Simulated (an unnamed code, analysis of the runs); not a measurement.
# From contact to tunnelling in a linear K chain, part 4 of 4

How fast does the current decay across a gap in a linear K chain?

unnamed code; DFT PBE, plane waves, PAW; relaxation of a chain's period (the session's first sound run).

So far, conductance of the junction (G₀): step 4 (transmission, stretch of the bond -0.2 Å) 0.998; step 8 (stretch of the bond 1.2 Å) 0.879; step 9 (stretch of the bond 1.8 Å) 0.711; step 11 (stretch of the bond 2.5 Å) 0.463; step 12 (stretch of the bond 3.3 Å) 0.214.

**13. The open system, stretch of the bond 4.2 Å**

Level of this step: DFT PBE, plane waves, PAW; transmission of a junction in a chain (unnamed code).

The bond is now opened by 4.2 Å, the other bonds kept.

The cell differs from the one that the last finished run ended in (c 54.010 → 54.910 Å).

input.yaml

```yaml
crystal:
  lattice:
    - [12.0, 0.0, 0.0]
    - [0.0, 12.0, 0.0]
    - [0.0, 0.0, 54.9102774438]
  atoms:
    - { symbol: K, position: [0.5, 0.5, 0.0] }
    - { symbol: K, position: [0.5, 0.5, 0.076959299] }
    - { symbol: K, position: [0.5, 0.5, 0.153918598] }
    - { symbol: K, position: [0.5, 0.5, 0.230877897] }
    - { symbol: K, position: [0.5, 0.5, 0.307837196] }
    - { symbol: K, position: [0.5, 0.5, 0.384796494] }
    - { symbol: K, position: [0.5, 0.5, 0.538244207] }
    - { symbol: K, position: [0.5, 0.5, 0.615203506] }
    - { symbol: K, position: [0.5, 0.5, 0.692162804] }
    - { symbol: K, position: [0.5, 0.5, 0.769122103] }
    - { symbol: K, position: [0.5, 0.5, 0.846081402] }
    - { symbol: K, position: [0.5, 0.5, 0.923040701] }
kpoints:
  mp_grid: { grid: [1, 1, 3] }
scf:
  occupations: { method: fermi_dirac, width: 0.05 }
hamiltonian:
  xc: pbe
output:
  transmission:
    e_range: [-2, 2]
    de: 0.035
    kmesh: [1, 1]
    reduced_basis: true
    leads: [[11, 0]]
  dos: { projected: true, e_range: [-4, 3] }
  write_potential: true
  write_density: true
  volumetric_format: npy
```

Command:

```bash
$ dft run input.yaml --threads 8 --pin off --max-ram 16384MiB --backend cpu --events-out ev --progress --plain --runs-dir out
```

Numbers of over 12 decimals in the logs are rounded to 6 here.

Output:

```text
[...]
Crystal: 12 atoms, lattice volume = 7907.080 Å³
Basis set: ecut = 420 eV, 154503 PW (Γ)
Bands: 66, of which v1, the nominal top of the filled ones, is band 54 counted from 1 (53 counted from 0)
Symmetry: 16 space group operations
[...]
k-points: 2 of 3
[...]
basis      : 1265 plane waves across, 69 finite elements along
  points     : 1, standing for a mesh of 1 x 1
[...]
filled         : 2.5 meV over the level at which it is neutral
    channels       : 1.000000e0 a spin
[...]
junction   : crystal 0 to crystal 0, -2.11 to 48.57 Å
    transmission   : 6.919419e-2 a spin
[...]
conductance    : 3.6433e12 S/m² at 300 K (3.6380e12 on every other energy)
[...]
resistance     : 2.5589e-1 Ω µm² beyond half of each lead's own
[key lines of the parts left out:]
SCF converged after 9 iterations
Free energy (F): -18447.428900 eV
Fermi energy:    -1.917095 eV
```

Run time: 4.4 min. Hardware: 8 threads of Arm Neoverse V2, shared host; peak memory 6.4 GiB.

The conductance is 0.0677 G₀, with 1 channel a spin open in the lead. The conductance is 0.32 times that of the last run that gave one. The lead's Hamiltonian steps by 2.0 meV, which the program lets pass, though it counts in the error estimate.

**14. Side by side**

Times are for 8 threads of Arm Neoverse V2, shared host. The runs compared:

| no. | stretch of the bond (Å) | conductance at 300 K (G₀) | time | memory (GiB) |
| --- | --- | --- | --- | --- |
| 1 | -0.2 | 0.9981 | 2.5 min | 5.8 |
| 2 | 0.3 | 0.9943 | 2.6 min | 5.9 |
| 3 | 0.7 | 0.9635 | 2.7 min | 6.0 |
| 4 | 1.2 | 0.8789 | 2.1 min | 6.0 |
| 5 | 1.8 | 0.7111 | 3.8 min | 6.1 |
| 6 | 2.5 | 0.4632 | 4.3 min | 6.1 |
| 7 | 3.3 | 0.2142 | 4.9 min | 6.3 |
| 8 | 4.2 | 0.06771 | 4.4 min | 6.4 |

The runs together. The transmission by energy, zero at the Fermi level:

| energy (eV) | -0.2 | 0.3 | 1.2 | 1.8 | 3.3 | 4.2 |
| --- | --- | --- | --- | --- | --- | --- |
| -2.0000 | 0 | 0 | 0 | 0 | 0 | 0 |
| -1.7550 | 0 | 0 | 0 | 0 | 0 | 0 |
| -1.5100 | 0 | 0 | 0 | 0 | 0 | 0 |
| -1.2650 | 0 | 0 | 0 | 0 | 0 | 0 |
| -0.9850 | 0 | 0 | 0 | 0 | 0 | 0 |
| -0.7400 | 0 | 0 | 0 | 0 | 0 | 0 |
| -0.4950 | 0.978 | 0.942 | 0.436 | 0.213 | 0.0286 | 0.00719 |
| -0.2500 | 0.995 | 0.986 | 0.757 | 0.518 | 0.105 | 0.0289 |
| -0.0050 | 0.998 | 0.994 | 0.882 | 0.716 | 0.218 | 0.0692 |
| 0.2400 | 0.998 | 0.994 | 0.875 | 0.699 | 0.207 | 0.0681 |
| 0.4850 | 0.999 | 0.997 | 0.924 | 0.797 | 0.306 | 0.114 |
| 0.7650 | 1.000 | 0.999 | 0.970 | 0.904 | 0.489 | 0.223 |
| 1.0100 | 1.000 | 1.000 | 0.996 | 0.979 | 0.725 | 0.426 |
| 1.2550 | 0.999 | 0.998 | 0.988 | 0.991 | 0.964 | 0.779 |
| 1.3950 | 2.95 | 2.90 | 2.17 | 1.76 | 1.25 | 1.13 |
| 1.4300 | 2.95 | 2.91 | 2.14 | 1.69 | 1.12 | 1.07 |
| 1.5000 | 1.98 | 1.95 | 1.48 | 1.11 | 0.381 | 0.158 |
| 1.7450 | 1.99 | 1.97 | 1.58 | 1.20 | 0.413 | 0.179 |

**15. The trend**

This step: exponential fit of the tunnelling conductance (analysis of the runs above).

A straight line through the logarithm tests for exponential decay.

Conductance of the junction against stretch of one bond:

| stretch of one bond (Å) | conductance of the junction (G₀) |
| --- | --- |
| 1.800 | 0.711 |
| 2.500 | 0.463 |
| 3.300 | 0.214 |
| 4.200 | 0.0677 |

Least-squares line through the logarithm of the conductance of the junction (ln values against stretch of one bond). The fit:

| slope | intercept | r.m.s. residual | points |
| --- | --- | --- | --- |
| -0.9864 | 1.574 | 0.1317 | 4 |

By hand, from the two widest gaps: β = ln(0.214 / 0.0677) / 0.9 Å = 1.28 per Å. With G ∝ exp(−2κd), κ = 0.640 Å⁻¹, and a flat barrier of ħ²κ²/2m = 3.81 eV·Å² × κ² = 1.56 eV would give it.

**16. A repeat with changed settings: scf.lower_state_search = "light"**

This step: DFT PBE, plane waves, PAW; transmission of a junction in a chain; changed: scf.lower_state_search = "light" (unnamed code).

The atoms of the transmission run (1.2 Å) are kept and the input is varied, to see whether the result depends on it.

input.yaml, the sections that differ from step 13:

```yaml
crystal:
  lattice:
    - [12.0, 0.0, 0.0]
    - [0.0, 12.0, 0.0]
    - [0.0, 0.0, 51.9102774438]
  atoms:
    - { symbol: K, position: [0.5, 0.5, 0.0] }
    - { symbol: K, position: [0.5, 0.5, 0.081406933] }
    - { symbol: K, position: [0.5, 0.5, 0.162813865] }
    - { symbol: K, position: [0.5, 0.5, 0.244220798] }
    - { symbol: K, position: [0.5, 0.5, 0.32562773] }
    - { symbol: K, position: [0.5, 0.5, 0.407034663] }
    - { symbol: K, position: [0.5, 0.5, 0.511558405] }
    - { symbol: K, position: [0.5, 0.5, 0.592965337] }
    - { symbol: K, position: [0.5, 0.5, 0.67437227] }
    - { symbol: K, position: [0.5, 0.5, 0.755779202] }
    - { symbol: K, position: [0.5, 0.5, 0.837186135] }
    - { symbol: K, position: [0.5, 0.5, 0.918593067] }
scf:
  occupations: { method: fermi_dirac, width: 0.05 }
  lower_state_search: light
# kpoints, hamiltonian, output: as in step 13
```

Output:

```text
[...]
Crystal: 12 atoms, lattice volume = 7475.080 Å³
Basis set: ecut = 420 eV, 146085 PW (Γ)
Bands: 66, of which v1, the nominal top of the filled ones, is band 54 counted from 1 (53 counted from 0)
Symmetry: 16 space group operations
[...]
k-points: 2 of 3
[...]
SCF iter   1: F=—  HF=-18447.572938 eV  |F-HF|=—  |Δ(HF+E_count)|=         —  Δρ=2.55e-4  dr2=3.21e-2  ethr=1.77e-3  ⟨swp⟩=15.5  Hψ=634  notcnv=0
[...]
SCF iter   9: F=-18447.593285 eV  HF=-18447.593285 eV  |F-HF|=2.54e-9  |Δ(HF+E_count)|=   8.97e-9  Δρ=1.83e-7  dr2=8.07e-9  ethr=9.26e-11  ⟨swp⟩=3.0  Hψ=275  notcnv=0
SCF 1 converged in 9 iterations: F = -18447.593285 eV  dr2 = 8.07e-9
[...]
transmission: 65 of 390 steps passed
transmission: 130 of 390 steps passed
[...]
transmission: 390 of 390 steps passed
[...]
SCF converged after 9 iterations
Free energy (F): -18447.593285 eV
[...]
Internal energy: -18447.505715 eV  (E = F + TS)
E sigma→0 (E₀):  -18447.549500 eV
Entropy (-TS):   -0.087571 eV (-7.298 meV/atom)
Fermi energy:    -1.922263 eV
[...]
--- Band table (eV) ---
  k-point 0: bands = [... 50 lower, -2.4328, -2.2739, -2.2241, -1.9468, -1.9044, -1.5149, -1.4685, -0.9769, ... 8 higher]
  k-point 1: bands = [... 50 lower, -2.4043, -2.3259, -2.1564, -2.0428, -1.7956, -1.6450, -1.3266, -1.1499, ... 8 higher]
--- Transmission ---
  basis      : 1265 plane waves across, 65 finite elements along
  points     : 1, standing for a mesh of 1 x 1
[...]
filled         : 1.9 meV over the level at which it is neutral
    channels       : 1.000000e0 a spin
[...]
junction   : crystal 0 to crystal 0, -2.11 to 45.57 Å
    transmission   : 8.815916e-1 a spin
[...]
conductance    : 4.7288e13 S/m² at 300 K (4.7279e13 on every other energy)
[...]
resistance     : 2.5621e-3 Ω µm² beyond half of each lead's own
```

It took 2.1 min on 8 threads; peak memory 6 GiB; 7.8 min of CPU time.

This step gave:

```
energy at zero smearing                                      : -18447.5495 eV
transmission at the energy nearest the Fermi level, one spin : 0.8816
step of the lead's Hamiltonian                               : 1 meV
conductance of the junction                                  : 0.8789 G₀
```

The transmission, one spin by energy, zero at the Fermi level:

| energy (eV) | transmission, one spin |
| --- | --- |
| -2.000 | 0 |
| -1.790 | 0 |
| -1.615 | 0 |
| -1.405 | 0 |
| -1.195 | 0 |
| -0.985 | 0 |
| -0.810 | 0 |
| -0.600 | 0.108 |
| -0.390 | 0.622 |
| -0.215 | 0.784 |
| -0.005 | 0.882 |
| 0.205 | 0.873 |
| 0.415 | 0.908 |
| 0.590 | 0.944 |
| 0.800 | 0.975 |
| 1.010 | 0.996 |
| 1.185 | 0.998 |
| 1.395 | 2.17 |
| 1.605 | 1.57 |
| 1.815 | 1.71 |

It took 2.1 min against 2.1 min for the run it varies, and the conductance is 0.879 G₀ against 0.879 G₀.

The transmission at the energy nearest the Fermi level, one spin, channels at the energy nearest the Fermi level, one spin, step of the lead's Hamiltonian and conductance of the lead as this run defines it stay within 0.2 % plus 0.001 of the run it varies.

**17. Results**

```json
{
  "conductance, bond stretched by -0.2 Å": "0.998 G₀",
  "conductance, bond stretched by 0.3 Å": "0.994 G₀",
  "conductance, bond stretched by 0.7 Å": "0.963 G₀",
  "conductance, bond stretched by 1.2 Å": "0.879 G₀",
  "conductance, bond stretched by 1.8 Å": "0.711 G₀",
  "conductance, bond stretched by 2.5 Å": "0.463 G₀",
  "conductance, bond stretched by 3.3 Å": "0.214 G₀",
  "conductance, bond stretched by 4.2 Å": "0.0677 G₀",
  "mean slope of −ln G over the 4 widest gaps": "0.99 per Å, one decade in 2.33 Å"
}
```

The conductance falls from 0.998 G₀ to 0.0677 G₀ as the bond goes from -0.2 to 4.2 Å of stretch. The fit over the 4 widest gaps begins near contact or bends, so its slope of 0.99 per Å is a mean and no vacuum decay constant. The other bonds were kept at the relaxed length, so the jump to contact of a real chain is absent. Transport is coherent and elastic here: the atoms are frozen, so scattering by vibrations plays no part. The lead's cell of one atom keeps the chain straight and evenly spaced; a zigzag or dimerised form may lie lower.

[Logs are printed without paths, hosts, clocks, repeated set-up lines and the standing remarks that a program may print on its own settings, such as how far it seeks lower states.]

[Hosts, paths, dates, database ids (printed as entryN), source tags and the programs' standing remarks are cut or masked in the printed files.]
